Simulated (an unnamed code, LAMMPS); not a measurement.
# What went wrong? 71TiO2-29Al2O3 (mol %) with crystalline order left by the classical run (122 atoms)

Program: the unnamed code. The cell: 24 Ti, 20 Al and 78 O.

File input.yaml:

```yaml
crystal:
  lattice:
    - [11.19122, 0.0, 0.0]
    - [0.0, 11.19122, 0.0]
    - [0.0, 0.0, 11.19122]
  atoms:
    - { symbol: Ti, position: [0.65461, 0.2458, 0.03459] }
    - { symbol: Ti, position: [0.00455, 0.90376, 0.35588] }
    - { symbol: Ti, position: [0.58685, 0.30479, 0.31329] }
    - { symbol: Ti, position: [0.85005, 0.47407, 0.61641] }
    - { symbol: Ti, position: [0.75256, 0.06411, 0.362] }
    - { symbol: Ti, position: [0.12878, 0.85713, 0.82766] }
    - { symbol: Ti, position: [0.37521, 0.89144, 0.49004] }
    - { symbol: Ti, position: [0.26393, 0.5962, 0.86439] }
    - { symbol: Ti, position: [0.95645, 0.29091, 0.10909] }
    - { symbol: Ti, position: [0.34406, 0.64791, 0.16625] }
    - { symbol: Ti, position: [0.01671, 0.15112, 0.88042] }
    - { symbol: Ti, position: [0.09739, 0.78005, 0.13681] }
    - { symbol: Ti, position: [0.14998, 0.41822, 0.51827] }
    - { symbol: Ti, position: [0.45888, 0.89956, 0.84228] }
    - { symbol: Ti, position: [0.3245, 0.18599, 0.91223] }
    - { symbol: Ti, position: [0.77862, 0.96558, 0.87158] }
    - { symbol: Ti, position: [0.11767, 0.1236, 0.55578] }
    - { symbol: Ti, position: [0.59284, 0.27847, 0.62712] }
    [... 98 atom lines left out ...]
    - { symbol: O, position: [0.09874, 0.7924, 0.97671] }
    - { symbol: O, position: [0.20169, 0.14027, 0.25181] }
    - { symbol: O, position: [0.0611, 0.01459, 0.45299] }
    - { symbol: O, position: [0.54342, 0.48407, 0.34373] }
    - { symbol: O, position: [0.49792, 0.75419, 0.77907] }
    - { symbol: O, position: [0.04484, 0.99281, 0.84899] }
kpoints:
  mp_grid: { grid: [1, 1, 1] }
hamiltonian:
  xc: pbe
scf:
  occupations: { method: fixed }
  convergence: { dr2_threshold: 0.0 }
  max_iter: 100
output:
  forces: true
```

Started as:

```console
dft run input.yaml --threads 4 --pin off --max-ram 8192MiB --backend cpu --events-out ev --progress --plain --runs-dir out
```

Log:

```text
Error: invalid value for `scf.convergence.dr2_threshold`: must be finite and > 0; got 0 eV
```

It took 0.04 s on 4 threads of Arm Neoverse V1, shared host; peak memory 0.031 GiB.

What is at fault here, and what would mend it?

A threshold that can't be met: scf.convergence.dr2_threshold = 0.0.

The fix is to take out scf.convergence.dr2_threshold.

The program refused it before any cycle.

[Logs are printed without paths, hosts, clocks, repeated set-up lines and the standing remarks that a program may print on its own settings, such as how far it seeks lower states.]

[Hosts, paths, dates, database ids (printed as entryN), source tags and the programs' standing remarks are cut or masked in the printed files.]
